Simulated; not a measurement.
# Molecular dynamics of C(110) slab, H on the bottom face (180 atoms), part 2 of 2

How do the atoms of C(110) slab, H on the bottom face (180 atoms) move, and what local order do they keep?

Kohn-Sham DFT, PBE+D3(BJ), PAW (set soft_2), plane waves.

The cell: 150 C and 30 H. The main run has no spin polarisation. Sampling is at Γ alone, for a cell whose shortest periodic width is 11 Å.

So far. Step 3 (Dynamics started at 900 K): Over the second half of 40 fs the temperature averages 1076 K with swings of 161 K r.m.s. The conserved energy stays within 0.086 meV/atom, peak to peak. From first frame to last C has the largest mean square displacement, 0.012 Å² at the end; the farthest move is 0.28 Å. The mean temperature of 1076 K lies well off the 900 K of the input, so the thermostat hasn't yet brought the run to equilibrium. The run spans 0.04 ps, too short for its means to be equilibrium values.

### Step 4. Distances and neighbours late in the run

The g(r) is a mean over the second half; what follows it is taken at the last frame.

Bonds before and after, by the cutoffs listed below:

```tsv
pair	bonds before	bonds after	mean before (Å)	mean after (Å)	spread before (Å)	spread after (Å)
C-C	270	270	1.545	1.529	0.030	0.063
C-H	30	30	1.097	1.097	0.026	0.026
```

Mean of 15 frames; normalised to the volume that the atoms fill. Pair distribution functions g(r), in bins of 0.1 Å:

```tsv
r (Å)	total	C-C	C-H	H-H
0.95	0.00	0.00	0.00	0.00
1.05	0.83	0.00	3.00	0.00
1.15	0.50	0.00	1.81	0.00
1.25	0.02	0.02	0.00	0.00
1.35	0.49	0.71	0.00	0.00
1.45	1.62	2.33	0.00	0.00
1.55	3.39	4.89	0.00	0.00
1.65	0.59	0.85	0.00	0.00
1.75	0.05	0.08	0.00	0.00
1.85	0.26	0.02	0.00	8.70
1.95	0.20	0.00	0.00	7.12
2.05	0.02	0.00	0.06	0.00
2.15	0.83	0.04	2.91	0.00
2.25	0.37	0.27	0.67	0.00
2.35	0.61	0.88	0.00	0.00
2.45	2.10	2.68	0.06	8.12
2.55	3.61	4.24	1.39	10.10
2.65	0.74	0.89	0.42	0.00
2.75	1.11	0.54	2.67	0.00
2.85	0.67	0.88	0.21	0.00
2.95	2.11	3.03	0.02	0.00
3.05	0.87	1.09	0.42	0.00
3.15	0.22	0.26	0.15	0.00
3.25	0.12	0.08	0.21	0.00
3.35	0.32	0.14	0.81	0.00
3.45	0.55	0.35	1.08	0.16
3.55	0.93	1.04	0.34	4.06
3.65	0.47	0.66	0.00	0.29
3.75	0.37	0.53	0.00	0.00
3.85	1.04	1.43	0.16	0.00
3.95	1.03	0.92	1.36	0.36
4.05	0.32	0.21	0.32	3.14
4.15	0.49	0.35	0.89	0.00
4.25	0.82	0.78	0.95	0.31
4.35	2.26	2.61	0.85	7.63
4.45	1.21	1.37	0.80	1.07
4.55	0.68	0.79	0.48	0.00
4.65	0.97	1.21	0.47	0.00
4.75	0.35	0.42	0.21	0.00
4.85	0.22	0.27	0.14	0.00
4.95	0.52	0.40	0.86	0.15
5.05	1.04	1.12	0.74	2.02
5.15	0.71	0.59	0.87	2.23
5.25	1.04	1.26	0.60	0.00
```

Bonds by pair of elements; cutoffs follow the first minimum of g(r), held within bounds set by covalent radii, and pairs that aren't listed don't count as bonded:

```tsv
pair A-B	cutoff (Å)	bonds	mean length (Å)	spread (Å)	shortest (Å)	B about A	A about B
C-C	1.85	270	1.53	0.063	1.37	3.6	3.6
C-H	1.34	30	1.10	0.026	1.02	0.2	1
```

How many atoms have how many bonded neighbours:

```tsv
element	mean	1	3	4
C	3.8	0	30	120
H	1	30	0	0
```

Bond angles (no mean is given where the spread exceeds 20°):

```tsv
angle	count	mean (°)	spread (°)
C-C-C	720	110	4.9
C-C-H	90	109	2
```

Bond length by coordination (bonds to H left out):

```tsv
element	coordination	atoms	mean bond length (Å)
C	3	30	1.48
C	4	120	1.54
```

With the cutoffs above, 80 % of C atoms have 4 and all H atoms have 1 bonded neighbour. The C-C-C angle averages 110° with a spread of 5°.

### Step 5. Single point at the last frame

The last frame is solved once more, with the analyses that the dynamics left out.

The input, input.yaml:

```yaml
crystal:
  lattice:
    - [12.61125, 0.0, 0.0]
    - [0.0, 10.701, 0.0]
    - [0.0, 0.0, 17.93448]
  atoms:
    - { symbol: C, position: [0.90047, 0.16544, 0.3839] }
    - { symbol: C, position: [0.99961, 0.08516, 0.38399] }
    - { symbol: C, position: [0.00217, 0.99974, 0.45414] }
    - { symbol: C, position: [0.89902, 0.25417, 0.45459] }
    - { symbol: C, position: [0.89668, 0.16972, 0.52166] }
    - { symbol: C, position: [0.99659, 0.0844, 0.52057] }
    - { symbol: C, position: [0.00271, 0.99907, 0.58838] }
    - { symbol: C, position: [0.90266, 0.2527, 0.59599] }
    - { symbol: C, position: [0.89949, 0.14819, 0.65718] }
    - { symbol: C, position: [0.99697, 0.09025, 0.66053] }
    - { symbol: C, position: [0.10086, 0.16945, 0.38489] }
    - { symbol: C, position: [0.1974, 0.08155, 0.38321] }
    - { symbol: C, position: [0.19936, 0.00099, 0.45349] }
    - { symbol: C, position: [0.09316, 0.25396, 0.45442] }
    - { symbol: C, position: [0.08829, 0.16726, 0.52315] }
    - { symbol: C, position: [0.19947, 0.08468, 0.52072] }
    - { symbol: C, position: [0.20099, 0.99567, 0.58799] }
    - { symbol: C, position: [0.09279, 0.24823, 0.59255] }
    - { symbol: C, position: [0.09775, 0.14894, 0.6518] }
    - { symbol: C, position: [0.1973, 0.09615, 0.65752] }
    - { symbol: C, position: [0.89746, 0.49951, 0.38546] }
    - { symbol: C, position: [0.00018, 0.41936, 0.38394] }
    - { symbol: C, position: [0.99966, 0.33494, 0.45709] }
    - { symbol: C, position: [0.89844, 0.58017, 0.45498] }
    - { symbol: C, position: [0.90097, 0.49636, 0.52477] }
    - { symbol: C, position: [0.00393, 0.41855, 0.52867] }
    - { symbol: C, position: [0.99684, 0.32768, 0.59514] }
    - { symbol: C, position: [0.89629, 0.58598, 0.59018] }
    - { symbol: C, position: [0.89926, 0.48585, 0.66104] }
    - { symbol: C, position: [0.00433, 0.43467, 0.66268] }
    - { symbol: C, position: [0.29993, 0.16743, 0.3854] }
    - { symbol: C, position: [0.40173, 0.08197, 0.38296] }
    [... 142 atom lines left out ...]
    - { symbol: H, position: [0.69805, 0.55994, 0.33546] }
    - { symbol: H, position: [0.79762, 0.36067, 0.33284] }
    - { symbol: H, position: [0.50147, 0.89092, 0.33365] }
    - { symbol: H, position: [0.60227, 0.69495, 0.33334] }
    - { symbol: H, position: [0.69888, 0.89088, 0.33288] }
    - { symbol: H, position: [0.79683, 0.69397, 0.33516] }
kpoints:
  mp_grid: { grid: [1, 1, 1] }
hamiltonian:
  xc: pbe
  dispersion: d3bj
scf:
  occupations: { method: gaussian, width: 0.025 }
output:
  forces: true
  populations: true
  dos:
    method: { smearing: { sigma: 0.08 } }
    de: 0.1
    projected:
      site_lists:
        C: [C]
        H: [H]
        hydrogen: [150, 151, 152, 153, 154, 155, 156, 157, 158, 159, 160, 161, 162, 163, 164, 165, 166, 167, 168, 169, 170, 171, 172, 173, 174, 175, 176, 177, 178, 179]
  eigenvalues: true
  write_density: true
  write_potential: true
  volumetric_format: npy
```

The run is started by

```console
> dft run input.yaml --threads 4 --pin off --max-ram 8192MiB --backend cpu --events-out ev --progress --plain --runs-dir out
```

Numbers of over 12 decimals in the logs are rounded to 6 here.

Log:

```text
[...]
Crystal: 180 atoms, lattice volume = 2420.312 Å³
Basis set: ecut = 420 eV, 47291 PW (Γ), exchange–correlation on 180×144×240 points (8 copies of the dense FFT grid, shifted against one another)
Bands: 495, of which v1, the nominal top of the filled ones, is band 315 counted from 1 (314 counted from 0)
Symmetry: 1 space group operations
[...]
k-points: 1
[...]
SCF iter   1: F=—  HF=-38071.985435 eV  |F-HF|=—  |Δ(HF+E_count)|=         —  Δρ=1.30e-2  dr2=1.55e1  ethr=1.77e-3  ⟨swp⟩=8.0  Hψ=2848  notcnv=0  defer=122
[...]
SCF iter  15: F=-38069.391802 eV  HF=-38069.391802 eV  |F-HF|=3.26e-8  |Δ(HF+E_count)|=   2.83e-8  Δρ=1.33e-6  dr2=6.27e-8  ethr=1.59e-11  ⟨swp⟩=35.0  Hψ=5941  notcnv=0
SCF 1 converged in 15 iterations: F = -38069.391802 eV  dr2 = 6.27e-8
[...]
WARN: The output density's exchange-correlation potential varies sharply where the density is thin. Do not read a vacuum level from v_tot or v_xc, or from such a field of the output density. On a cell that repeats whose density bears no net charge and no dipole along the vacuum's axis use v_es (v_loc + v_h of the components); [...]
SCF converged after 15 iterations
Free energy (F): -38069.391802 eV
[...]
Internal energy: -38069.391802 eV  (E = F + TS)
E sigma→0 (E₀):  -38069.391802 eV
Fermi energy:    2.942109 eV
[...]
--- Forces (eV/Å), atoms counted from 1 ---
  atom   1  C      0.01321276     0.05280953     0.58256585
  atom   2  C      0.88908316     0.53498711    -0.34559377
  atom   3  C     -1.34896430     0.23045579    -2.10155496
  atom   4  C      0.02847439    -0.48347931    -0.50630441
  atom   5  C      1.24777553    -0.67889836     0.62392006
  atom   6  C     -0.64648549    -0.03664036     1.06744285
  atom   7  C     -1.52167851    -2.67805262     2.34892545
  atom   8  C     -2.03574739    -1.86776290     1.06218048
  atom   9  C      0.78671625     3.73179082    -0.88740181
  atom  10  C      1.91037410    -3.31978134    -1.99276938
  atom  11  C     -1.50926754    -1.57591307    -0.57510611
  atom  12  C      1.36742685     2.75963262     1.42500203
  atom  13  C      0.21038261    -1.11828689    -1.16734430
  atom  14  C      2.93622260    -1.92485630    -0.00805987
[...]
atom 179  H     -0.02273591     0.01796614     0.27252606
  atom 180  H      0.09702118     0.02734181    -0.60607994
  max |Σ_I F_I| component: 7.31e-4 eV/Å
--- Band table (eV) ---
[...]
--- Löwdin populations: 180 sites ---
  site symbol       q [e]
     0      C      4.1208
     1      C      4.1120
     2      C      3.9765
[...]
179      H      0.8402
  spilling = 0.006054 (of n_electrons = 630.000000)
```

Wall time 69 s (4 threads of Arm Neoverse V2, shared host); peak memory 3.2 GiB; 4.5 min of CPU time.

The program notes that the exchange-correlation potential is rough where the density is thin.

Numbers from this run:

```yaml
free_energy: -38069.3918 eV
free_energy_per_atom: -211.4966 eV/atom
scf_cycles: 15
r_m_s_force_component: 1.502 eV/Å
longest_force: 5.895 eV/Å
fermi_energy: 2.942 eV
spacing_of_highest_filled_and_lowest_empty_level: 0.2843 eV
spilling_of_the_projection: 0.006054
```

Neighbours are counted within 1.85 Å (C-C), 1.34 Å (C-H), the cutoffs taken from the dynamics.

Length of the force by element and coordination:

```tsv
element	coordination	atoms	mean length of the force (eV/Å)	spread	least	most
C	all	150	2.58	1.13	0.383	5.90
C	3	30	3.17	0.926	1.62	4.98
C	4	120	2.44	1.13	0.383	5.90
H	all	30	0.727	0.561	0.074	2.69
```

Löwdin charges by element and coordination (they lack the spilled electrons, 0.021 e an atom on average):

```tsv
element	coordination	atoms	mean charge (e)	spread	least	most
C	all	150	-0.0057	0.0623	-0.142	0.124
C	3	30	0.0129	0.0541	-0.0967	0.124
C	4	120	-0.0104	0.0633	-0.142	0.0665
H	all	30	0.156	0.01	0.136	0.184
```

By region:

```tsv
region	atoms	mean length of the force (eV/Å)
slab	150	2.58
hydrogen	30	0.727
```

States in the cell by windows of 1 eV, zero at the Fermi level; the larger projections on atomic orbitals stand beside the total:

```tsv
from (eV)	to (eV)	total	C p	C s	H s	hydrogen
-14	-13	20.7	12.9	7.2	0.5	0.5
-13	-12	32.2	20.1	10.0	1.8	1.8
-12	-11	31.2	20.3	9.7	1.0	1.0
-11	-10	23.6	16.7	5.5	1.3	1.3
-10	-9	49.9	40.0	6.4	3.2	3.2
-9	-8	38.2	32.4	3.8	1.8	1.8
-8	-7	59.9	51.9	4.7	3.0	3.0
-7	-6	62.8	55.5	3.6	3.4	3.4
-6	-5	54.0	49.4	1.8	2.7	2.7
-5	-4	45.7	42.8	1.2	1.5	1.5
-4	-3	27.7	25.6	0.8	1.2	1.2
-3	-2	4.6	4.2	0.1	0.3	0.3
-2	-1	16.4	15.1	1.1	0.0	0.0
-1	0	15.5	14.4	0.8	0.1	0.1
0	1	22.7	19.8	2.4	0.1	0.1
1	2	5.8	2.0	0.6	1.2	1.2
2	3	11.5	6.1	0.9	1.6	1.6
3	4	18.3	4.9	3.7	2.8	2.8
4	5	41.0	14.8	6.2	3.7	3.7
```

The curve was stored every 0.100 eV, coarse against its broadening of 0.08 eV, so these counts are rough.

Between -23 and -14 eV lie 147 more states.

The levels nearest the highest filled one (over half full), pooled over k-points and spins:

```tsv
level less the highest filled one (eV)	occupation
-0.588	2
-0.475	2
-0.441	2
-0.345	2
-0.0186	2
0	2
0.284	0
0.308	0
0.423	0
0.460	0
0.491	0
0.525	0
```

Planar average of the electrostatic potential energy along the normal, with the Fermi level as zero, after a running mean with a triangular window 4 Å wide at its base:

```tsv
height (Å)	potential energy (eV)
0.0	3.62
0.4	3.47
1.0	3.28
1.5	3.13
2.1	2.94
2.5	2.79
3.0	2.64
3.6	2.40
4.0	2.06
4.6	1.09
5.1	-0.41
5.5	-2.53
6.1	-5.81
6.6	-8.45
7.2	-10.81
7.6	-11.84
8.1	-12.59
8.7	-12.55
9.1	-12.75
9.7	-12.73
10.2	-12.53
10.6	-12.31
11.2	-10.51
11.7	-8.55
12.3	-4.74
12.7	-1.45
13.2	1.13
13.7	3.55
14.2	4.41
14.8	4.57
15.2	4.48
15.7	4.35
16.3	4.16
16.7	4.01
17.3	3.82
17.8	3.67
```

Electrostatic potential energy in the cb plane at fractional x = 0.000, with atoms of C and H within 0.2 Å of it. With pseudopotentials it is smooth inside the atoms' cores, unlike the true potential.

Values in eV, 13 rows by 16 columns, each cell a mean:
```
  6   6   6   5   4   2  -2 -24  -1 -25   3   8   8   8   7   7
  6   6   6   5   5   4   2   2   1   2   3   6   8   8   7   7
  6   6   6   5   5  -3 -21  -2 -30   1 -28  -5   8   8   7   7
  6   6   6   5   4 -22 -35 -23 -33 -19 -24  -2   8   8   7   7
  6   6   6   5   4  -5  -6 -38  -2 -42   0   7   8   8   7   7
  6   6   6   5   5   4   3   0   2  -1   4   7   8   8   7   7
  6   6   6   5   5   0  -8   2  -9   1 -17   2   8   8   7   7
  6   6   6   5   4 -17 -40  -8 -48  -9 -38  -4   8   7   7   7
  6   6   6   5   4 -15 -10 -46  -8 -45  -5   6   8   7   7   7
  6   6   6   5   5   4   2  -8   1 -12   2   7   8   7   7   7
  6   6   6   5   5   3   0   2  -1   2   0   5   8   7   7   7
  6   6   6   5   5 -10 -35  -4 -41  -2 -41  -3   8   7   7   7
  6   6   6   5   4 -23 -22 -36 -23 -37 -16   4   8   8   7   7
```
Columns run along c (17.9 Å; values clipped at the 3rd and 97th percentile), rows up along b (10.7 Å). Atoms in or near the plane, at fractional coordinates: C at (0.38, 0.09), C at (0.45, 0.00), C at (0.52, 0.08), C at (0.59, 0.00), C at (0.66, 0.09), C at (0.38, 0.42), C at (0.46, 0.33), C at (0.53, 0.42), C at (0.60, 0.33), C at (0.66, 0.43), C at (0.39, 0.75), C at (0.45, 0.67), C at (0.52, 0.76), C at (0.59, 0.66) and more.

Valence density in the cb plane at fractional x = 0.000, with atoms of C and H within 0.2 Å of it. It is the smooth field of the valence electrons, not physical close to the nuclei.

Ten even steps from '0' (0.0 e/Å³) to '9' (1.8 e/Å³), each cell a mean:
```
00000000000000111137852137841000000000000000
00000000000000000013420013420000000000000000
00000000000000000001100001100000000000000000
00000000000000001110012210012210000000000000
00000000000000025631126731025852000000000000
00000000000000148963259963236973000000000000
00000000000001589997788876556752000000000000
00000000000001574479984359863210000000000000
00000000000000111137841137851000000000000000
00000000000000000013320013420000000000000000
00000000000000000001100001110000000000000000
00000000000000001210001210012210000000000000
00000000000000025631014641126851000000000000
00000000000000159963237973237962000000000000
00000000000001599887678997656641000000000000
00000000000001574459985469974210000000000000
00000000000000111126852126962000000000000000
00000000000000000013420013531000000000000000
00000000000000000001110001110000000000000000
00000000000000001210012210011210000000000000
00000000000000025631025631126731000000000000
00000000000000158963259963248962000000000000
00000000000001589987789987667851000000000000
00000000000001574469985479974310000000000000
```
Columns run along c (17.9 Å), rows up along b (10.7 Å). Atoms in or near the plane, at fractional coordinates: C at (0.38, 0.09), C at (0.45, 0.00), C at (0.52, 0.08), C at (0.59, 0.00), C at (0.66, 0.09), C at (0.38, 0.42), C at (0.46, 0.33), C at (0.53, 0.42), C at (0.60, 0.33), C at (0.66, 0.43), C at (0.39, 0.75), C at (0.45, 0.67), C at (0.52, 0.76), C at (0.59, 0.66) and more.

Mean Löwdin charges: C -0.01, H +0.16 e (they miss 0.61 % of the electrons, so they add up to more than the cell's charge). Charges this small depend on the projection, at times even in sign. Within 0.4 eV of the Fermi level the largest share is C p (90 % of the projected weight). The potential slopes across the vacuum by 0.33 eV/Å: the slab bears a dipole, and with periodic images along the normal there is no flat vacuum level to read.

A closer look about C69, which has 3 bonded neighbours where the commonest count for C is 4: 11 atoms, nearest first, numbered in the order of the input, with positions taken from that point.

```tsv
atom	x	y	z	distance (Å)	bonds	Löwdin charge (e)	Fx	Fy	Fz (eV/Å)
C69	0.00	0.00	0.00	0.00	3	-0.02	-1.88	1.21	-1.83
C70	1.21	-0.69	-0.09	1.40	3	0.06	1.19	-1.25	-0.99
C40	-1.30	-0.67	-0.05	1.47	3	0.03	1.14	-0.61	-1.30
C68	0.03	1.06	-1.27	1.65	4	0.05	0.72	-0.21	3.20
C37	-1.31	-1.60	-1.27	2.42	4	0.03	2.31	-2.84	2.80
C99	2.44	0.01	0.08	2.44	3	-0.03	1.73	1.07	-1.86
C65	0.02	0.13	-2.48	2.49	4	0.01	0.56	0.27	0.91
C67	1.30	-1.68	-1.31	2.50	4	0.02	-1.96	-1.55	4.86
C39	-2.55	0.00	-0.02	2.55	3	0.02	0.13	2.46	-1.87
C107	1.28	1.90	-1.17	2.57	4	0.04	0.19	0.47	1.47
C77	-1.16	1.91	-1.33	2.60	4	0.03	-3.78	-0.88	4.44
```

The column of bonds counts only the pairs C-C within 1.85 Å, C-H within 1.34 Å; other neighbours, such as metal atoms beside each other in a compound, aren't counted, and periodic images can show an atom twice.

### Step 6. What came out

| Item | Value |
| --- | --- |
| mean temperature, second half | 1076 K |
| temperature swing, second half | 160.7 K |
| slope of the conserved energy against time, by least squares | -0.6521 meV/atom/ps |
| free energy per atom | -211.4966 eV/atom |
| r.m.s. force component | 1.502 eV/Å |
| gap (highest filled to lowest empty level) | 0.2843 eV |
| wall time of the 3 DFT runs | 24 min |

What this shows: Over the second half of 40 fs the temperature averages 1076 K with swings of 161 K r.m.s. The conserved energy stays within 0.086 meV/atom, peak to peak. The mean temperature of 1076 K lies well off the 900 K of the input, so the thermostat hasn't yet brought the run to equilibrium. The run spans 0.04 ps, too short for its means to be equilibrium values. With the cutoffs above, 80 % of C atoms have 4 and all H atoms have 1 bonded neighbour. The highest filled and lowest empty levels differ by 0.284 eV at Γ alone; the mesh holds the band edges only if they fold onto it, so the gap at this level can be narrower or closed, and states at the surface or the caps may set it.

What to keep in mind: The slab bears a dipole and has periodic images along its normal, so a spurious field crosses the vacuum.

[Logs are printed without paths, hosts, clocks, repeated set-up lines and the standing remarks that a program may print on its own settings, such as how far it seeks lower states.]

[Hosts, paths, dates, database ids (printed as entryN), source tags and the programs' standing remarks are cut or masked in the printed files.]
